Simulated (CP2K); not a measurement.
Two runs for the C K edge of allylamine. Run A: CP2K XAS_TDP, all-electron GAPW, PBEh(45%), aug-cc-pVDZ, TDA, no relativity. Run B differs in one setting.

First lines with a strength over 0.0015. A:

```csv
atom,energy (eV),states,"strength, one atom"
C1 (bonded to C and 2 H),281.02,1,0.0500
,283.94,1,0.0055
,284.38,1,0.0163
,285.05,1,0.0025
,285.55,1,0.0036
C2 (bonded to 2 C and H),281.08,1,0.0546
,284.32,1,0.0090
,284.74,1,0.0031
,285.99,1,0.0018
,286.19,1,0.0025
"C3 (bonded to C, N and 2 H)",284.13,1,0.0073
,284.69,1,0.0076
,285.16,1,0.0185
,285.50,1,0.0047
,286.42,1,0.0034
```

B:

```csv
atom,energy (eV),states,"strength, one atom"
C1 (bonded to C and 2 H),268.27,1,0.0168
,268.56,1,0.0043
,268.81,1,0.0032
,269.36,1,0.0018
,269.44,1,0.0019
C2 (bonded to 2 C and H),268.51,1,0.0178
,268.99,1,0.0101
,269.37,1,0.0034
,269.57,1,0.0017
,272.06,1,0.0022
"C3 (bonded to C, N and 2 H)",269.61,1,0.0016
,270.28,1,0.0021
,271.09,2,0.0023
,272.65,1,0.0016
,272.81,1,0.0019
```

Which was it: the basis, the functional, scalar relativity switched on, GW2X switched on?

The functional (functional from PBEh(45%) to PBE; the lines alone don't name the new value). A functional moves all lines by electronvolts and changes their spacings and strengths. Against PBEh(45%) in aug-cc-pVDZ, the leading lines move by -12.75 eV (C1, to 268.27), -12.57 eV (C2, to 268.51) and -14.52 eV (C3, to 269.61); the strength of C1's goes from 0.0500 to 0.0168, so the two may not be the same state. The next line of C1 over the strength cut lies 0.29 eV higher, against 2.92.

What the underlying runs cost (CP2K, core-level spectrum, C3H7N, 11 atoms, basis aug-cc-pVDZ), all on 2 threads of Arm Neoverse V2, shared host:

| level | wall time |
| --- | --- |
| PBEh(45%), all-electron | 62 s |
| PBE, all-electron | 48 s |

[Banner, clock and machine lines of the logs are left out without a mark of their own.]

[Logs are printed without paths, hosts, clocks, repeated set-up lines and the standing remarks that a program may print on its own settings, such as how far it seeks lower states.]

[Hosts, paths, dates, database ids (printed as entryN), source tags and the programs' standing remarks are cut or masked in the printed files.]
